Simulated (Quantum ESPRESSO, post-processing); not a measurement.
# 2H-WSeTe, 1 layer: a series in the field along the normal, part 4 of 4

What law, if any, do the results for 2H-WSeTe, 1 layer follow against the field along the normal?

Quantum ESPRESSO 7.5; plane-wave DFT, PBE, GBRV ultrasoft pseudopotentials.

So far. Step 2 (Relaxing cell and ions of the reference):  The last row is no step: it is a fresh SCF in the final cell with a new plane-wave basis, +1 meV from the row before. Step 5 (Band structure, 0 V/Å): Along this path the valence top lies at K and the conduction bottom between K and Γ.

### Step 7. SCF with pw.x, 0.4 V/Å

The input, m9.scf.in:

```
&control
  prefix = 'm9.scf'
  outdir = './out'
  pseudo_dir = './pseudo'
  calculation = 'scf'
  tprnfor = .true.
  tefield = .true.
  dipfield = .true.
/
&system
  ibrav = 0
  nat = 3
  ntyp = 3
  ecutwfc = 40
  ecutrho = 200
  occupations = 'smearing'
  smearing = 'fd'
  degauss = 0.002
  edir = 3
  emaxpos = 0.97
  eopreg = 0.04
  eamp = 0.00777876
  nbnd = 19
/
&electrons
  conv_thr = 1e-09
  mixing_beta = 0.4
  electron_maxstep = 120
  mixing_mode = 'plain'
  startingpot = 'file'
/
ATOMIC_SPECIES
  Te  127.6000  te_pbe_v1.uspp.F.UPF
  W   183.8400  w_pbe_v1.2.uspp.F.UPF
  Se  78.9710  se_pbe_v1.uspp.F.UPF
CELL_PARAMETERS angstrom
  3.40173781800000 0.00000000000000 0.00000000000000
  -1.70086890900000 2.94599136800000 0.00000000000000
  0.00000000000000 0.00000000000000 20.85754675600000
ATOMIC_POSITIONS crystal
  Te  0.333333333300 0.666666666700 0.415599575900
  W   0.000000000000 0.000000000000 0.506238559400
  Se  0.333333333300 0.666666666700 0.584354338400
K_POINTS automatic
  12 12 1 0 0 0
```

On the command line:

```console
cp -r out/m0.scf.save out/m9.scf.save
OMP_NUM_THREADS=1 mpirun -n 4 pw.x -nk 4 -in m9.scf.in > m9.scf.out
```

What it wrote:

```text
[banner, memory and clock lines left out]
Program PWSCF v.7.5 starts
[...]
number of electrons       =        26.00
     number of Kohn-Sham states=           19
     kinetic-energy cutoff     =      40.0000  Ry
     charge density cutoff     =     200.0000  Ry
[...]
number of k points=    74  Fermi-Dirac smearing, width (Ry)=  0.0020
[...]
Dense  grid:    67395 G-vectors     FFT dimensions: (  30,  30, 180)
[...]
The initial density is read from file :
[...]
negative rho (up, down):  6.864E-02 0.000E+00
[...]
Starting wfcs are   21 randomized atomic wfcs
[...]
negative rho (up, down):  6.862E-02 0.000E+00
[...]
estimated scf accuracy    <       0.21317923 Ry
[...]
negative rho (up, down):  6.868E-02 0.000E+00
[...]
estimated scf accuracy    <       3.14681420 Ry
[...]
negative rho (up, down):  6.863E-02 0.000E+00
[...]
estimated scf accuracy    <       0.00376695 Ry
[...]
negative rho (up, down):  6.863E-02 0.000E+00
[...]
estimated scf accuracy    <       0.00019308 Ry
[...]
negative rho (up, down):  6.863E-02 0.000E+00
[...]
estimated scf accuracy    <       0.00005465 Ry
[...]
negative rho (up, down):  6.864E-02 0.000E+00
[...]
estimated scf accuracy    <       0.00000820 Ry
[...]
negative rho (up, down):  6.864E-02 0.000E+00
[...]
estimated scf accuracy    <       0.00000082 Ry
[...]
negative rho (up, down):  6.864E-02 0.000E+00
[...]
estimated scf accuracy    <       0.00000012 Ry
[...]
negative rho (up, down):  6.863E-02 0.000E+00
[...]
estimated scf accuracy    <          9.6E-09 Ry
[...]
negative rho (up, down):  6.863E-02 0.000E+00
[...]
Computed dipole along edir(3) :
        Dipole                0.1743 Ry au,          0.4430 Debye
        Dipole field          0.0016 Ry au,
        E field amplitude [Ha a.u.]:  7.7788E-03
        Potential amp.        0.4712 Ry
        Total length         37.8384 bohr
[...]
the Fermi energy is     0.9347 ev
!    total energy              =    -229.29583438 Ry
     estimated scf accuracy    <          8.5E-10 Ry
     smearing contrib. (-TS)   =      -0.00000000 Ry
     internal energy E=F+TS    =    -229.29583438 Ry
[...]
one-electron contribution =    -990.34977838 Ry
     hartree contribution      =     495.47329457 Ry
     xc contribution           =     -85.45197786 Ry
     ewald contribution        =     351.03506808 Ry
     electric field correction =      -0.00244079 Ry
     convergence has been achieved in  10 iterations
     negative rho (up, down):  6.863E-02 0.000E+00
[...]
Total force =     0.007595     Total SCF correction =     0.000152
[...]
```

Elapsed: 36 s, on 4 MPI ranks of Intel Xeon Platinum 8488C (Sapphire Rapids), shared host; peak memory 0.78 GiB; 2.4 min of CPU time.

Read from the output:

```
free energy                          : -3119.7288 eV
Fermi energy                         : 0.9347 eV
dipole along the normal              : 0.09223 e·Å
valence top, on the run's zero       : 0.1406 eV
conduction bottom, on the run's zero : 1.573 eV
gap by band count                    : 1.432 eV
```

### Step 8. Ground state, -0.4 V/Å

m10.scf.in is the input of step 7 with these lines changed:

```diff
@@ -1,3 +1,3 @@
 &control
-  prefix = 'm9.scf'
+  prefix = 'm10.scf'
   outdir = './out'
@@ -21,3 +21,3 @@
   eopreg = 0.04
-  eamp = 0.00777876
+  eamp = -0.00777876
   nbnd = 19
```

On the command line:

```console
cp -r out/m0.scf.save out/m10.scf.save
OMP_NUM_THREADS=1 mpirun -n 4 pw.x -nk 4 -in m10.scf.in > m10.scf.out
```

What it wrote:

```text
[banner, memory and clock lines left out]
Program PWSCF v.7.5 starts
[...]
number of electrons       =        26.00
     number of Kohn-Sham states=           19
     kinetic-energy cutoff     =      40.0000  Ry
     charge density cutoff     =     200.0000  Ry
[...]
number of k points=    74  Fermi-Dirac smearing, width (Ry)=  0.0020
[...]
Dense  grid:    67395 G-vectors     FFT dimensions: (  30,  30, 180)
[...]
The initial density is read from file :
[...]
negative rho (up, down):  6.864E-02 0.000E+00
[...]
Starting wfcs are   21 randomized atomic wfcs
[...]
negative rho (up, down):  6.872E-02 0.000E+00
[...]
estimated scf accuracy    <       0.20206978 Ry
[...]
negative rho (up, down):  6.861E-02 0.000E+00
[...]
estimated scf accuracy    <       3.96733434 Ry
[...]
negative rho (up, down):  6.859E-02 0.000E+00
[...]
estimated scf accuracy    <       0.00333284 Ry
[...]
negative rho (up, down):  6.860E-02 0.000E+00
[...]
estimated scf accuracy    <       0.00215750 Ry
[...]
negative rho (up, down):  6.861E-02 0.000E+00
[...]
estimated scf accuracy    <       0.00058084 Ry
[...]
negative rho (up, down):  6.863E-02 0.000E+00
[...]
estimated scf accuracy    <       0.00002814 Ry
[...]
negative rho (up, down):  6.863E-02 0.000E+00
[...]
estimated scf accuracy    <       0.00001001 Ry
[...]
negative rho (up, down):  6.864E-02 0.000E+00
[...]
estimated scf accuracy    <       0.00000850 Ry
[...]
negative rho (up, down):  6.864E-02 0.000E+00
[...]
estimated scf accuracy    <       0.00000044 Ry
[...]
negative rho (up, down):  6.863E-02 0.000E+00
[...]
estimated scf accuracy    <       0.00000002 Ry
[...]
negative rho (up, down):  6.863E-02 0.000E+00
[...]
estimated scf accuracy    <          7.6E-09 Ry
[...]
negative rho (up, down):  6.863E-02 0.000E+00
[...]
Computed dipole along edir(3) :
        Dipole               -0.3268 Ry au,         -0.8306 Debye
        Dipole field         -0.0029 Ry au,
        E field amplitude [Ha a.u.]: -7.7788E-03
        Potential amp.       -0.3684 Ry
        Total length         37.8384 bohr
[...]
the Fermi energy is     0.8222 ev
!    total energy              =    -229.29820952 Ry
     estimated scf accuracy    <          1.7E-10 Ry
     smearing contrib. (-TS)   =      -0.00000000 Ry
     internal energy E=F+TS    =    -229.29820952 Ry
[...]
one-electron contribution =    -990.55913390 Ry
     hartree contribution      =     495.68477979 Ry
     xc contribution           =     -85.45479095 Ry
     ewald contribution        =     351.03506808 Ry
     electric field correction =      -0.00413254 Ry
     convergence has been achieved in  12 iterations
     negative rho (up, down):  6.863E-02 0.000E+00
[...]
Total force =     0.008068     Total SCF correction =     0.000024
[...]
```

Wall time 40 s (4 MPI ranks); peak memory 0.88 GiB; 2.7 min of CPU time.

Numbers from this step:

```
free energy                          : -3119.7611 eV
Fermi energy                         : 0.8222 eV
dipole along the normal              : -0.1729 e·Å
valence top, on the run's zero       : 0.1053 eV
conduction bottom, on the run's zero : 1.562 eV
gap by band count                    : 1.456 eV
```

### Step 9. The series side by side

The series in one table, energies over the lowest:

```csv
the field along the normal,dipole (e Å),gap along the path (eV),"upper vacuum line at the top atoms, over the zero (eV)","lower vacuum line at the bottom atoms, over the zero (eV)",energy (eV)
-0.4 V/Å,-0.1729,1.44,5.698,3.984,0.0000
-0.3 V/Å,-0.1398,1.437,5.583,4.116,0.0156
-0.2 V/Å,-0.1066,1.434,5.47,4.249,0.0280
-0.1 V/Å,-0.07356,1.432,5.36,4.383,0.0370
-0.05 V/Å,-0.05698,1.43,5.304,4.451,0.0402
0 V/Å,-0.04043,1.428,5.25,4.52,0.0427
0.05 V/Å,-0.02386,1.427,5.196,4.589,0.0443
0.1 V/Å,-0.007287,1.425,5.142,4.658,0.0450
0.2 V/Å,0.02584,1.422,5.035,4.797,0.0441
0.3 V/Å,0.05902,1.418,4.93,4.939,0.0399
0.4 V/Å,0.09223,1.414,4.826,5.083,0.0323
```

### Step 10. A check by hand

4πα/A = 180.95 × 0.3313 e Å²/V / 10.021 Å² = 5.98 Å.

In linear response the energy changes by −(p₀ + p)E/2: at 0.2 V/Å, −(-0.0404 + 0.0258) × 0.2/2 = 0.0015 eV; the runs give 0.0015 eV.

### Step 11. Outcome

| Item | Value |
| --- | --- |
| 4πα/A from the weak fields | 5.98 Å |
| gap along the path, at -0.4 V/Å and at 0.4 V/Å | 1.44, 1.41 eV |
| upper vacuum line at the top atoms, over the zero, at -0.4 V/Å and at 0.4 V/Å | 5.70, 4.83 eV |
| lower vacuum line at the bottom atoms, over the zero, at -0.4 V/Å and at 0.4 V/Å | 3.98, 5.08 eV |

**Reading.** The series holds 11 members; 4πα/A from the weak fields: 5.98 Å (PBE, GBRV ultrasoft). The strongest fields leave the weak-field line by 0.1 % of the induced dipole. From -0.4 V/Å to 0.4 V/Å the gap along the path falls from 1.44 to 1.41 eV. From -0.4 V/Å to 0.4 V/Å the upper vacuum line at the top atoms, over the zero falls from 5.70 to 4.83 eV. From -0.4 V/Å to 0.4 V/Å the lower vacuum line at the bottom atoms, over the zero rises from 3.98 to 5.08 eV. Ions are held; semilocal gaps are too small; in strong fields empty levels can belong to the vacuum.

[Logs are printed without paths, hosts, clocks, repeated set-up lines and the standing remarks that a program may print on its own settings, such as how far it seeks lower states.]

[Hosts, paths, dates, database ids (printed as entryN), source tags and the programs' standing remarks are cut or masked in the printed files.]

[Maps of the electrostatic potential energy from the unnamed code leave out the sawtooth potential of an applied field or a dipole correction, so their vacuum need not be flat; planar profiles and work functions include it.]
